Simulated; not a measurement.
# Calculated records

### Simulated STM of Au(111)-(2x1)-Sb, fcc site

The cell holds 9 atoms: 8 Au and 1 Sb. Cell: a = 5.770 Å, b = 2.885 Å, c = 26.323 Å, α = 90.0°, β = 90.0°, γ = 60.0°. Vacuum lies along c.

```xyz
9
Lattice="5.7700 0.0000 0.0000 1.4425 2.4985 0.0000 0.0000 0.0000 26.3230" Properties=species:S:1:pos:R:3
Au    0.0000    0.0000    8.5000
Au    2.8850    0.0000    8.5000
Au    1.4425    0.8328   10.8556
Au    4.3275    0.8328   10.8556
Au    2.8827    1.6724   13.1471
Au    5.7765    1.6666   13.1827
Au   -0.0425    0.0333   15.5461
Au    2.9314   -0.0173   15.4663
Sb    1.6401    0.7275   17.6698
```

```yaml
method: plane-wave DFT, LDA, built-in PAW; Tersoff-Hamann images (and 3 further levels or steps)
program: unnamed code
settings_of_one_run: cutoff 420 eV, 12×24×1 k-mesh, Fermi-Dirac occupations, smearing width 0.05 eV, surface Au(111)-(2x1)-Sb, fcc site, biases (-0.1, -0.5, -1, 0.1, 0.5, 1) V, heights (3.5) Å
cost: 6 runs, 35 min in all on 4 threads of Arm Neoverse N1, shared host (the runs of this entry)
notes: The program’s warnings: xc potential rough in thin density. Windows of 0.1 eV or less hold few states of the mesh, so their images are sensitive to sampling. The in-plane cell was held at the value typed in, not relaxed. Spin-orbit coupling is left out, which matters for the bands of elements this heavy.
work_function: 4.29 eV
filled_states_sample_bias_minus_0p1_v_setpoint_the_mean_density_at_3p5_a: corrugation 0.46 Å, highest over Sb
filled_states_sample_bias_minus_0p5_v_setpoint_the_mean_density_at_3p5_a: corrugation 0.54 Å, highest over Sb
filled_states_sample_bias_minus_1_v_setpoint_the_mean_density_at_3p5_a: corrugation 0.52 Å, highest over Sb
empty_states_sample_bias_plus_0p1_v_setpoint_the_mean_density_at_3p5_a: corrugation 0.65 Å, highest over Sb
empty_states_sample_bias_plus_0p5_v_setpoint_the_mean_density_at_3p5_a: corrugation 0.57 Å, highest over Sb
empty_states_sample_bias_plus_1_v_setpoint_the_mean_density_at_3p5_a: corrugation 0.47 Å, highest over Sb
```

The bright spots lie over Sb in the filled states and over Sb in the empty states, with corrugations from 0.46 to 0.65 Å. Between 3 and 5 Å the density falls as exp(−2κz) with κ from 1.12 to 1.24 Å⁻¹, so the current drops by a factor of 9.4 to 12 per ångström.

[Logs are printed without paths, hosts, clocks, repeated set-up lines and the standing remarks that a program may print on its own settings, such as how far it seeks lower states.]

[Hosts, paths, dates, database ids (printed as entryN), source tags and the programs' standing remarks are cut or masked in the printed files.]
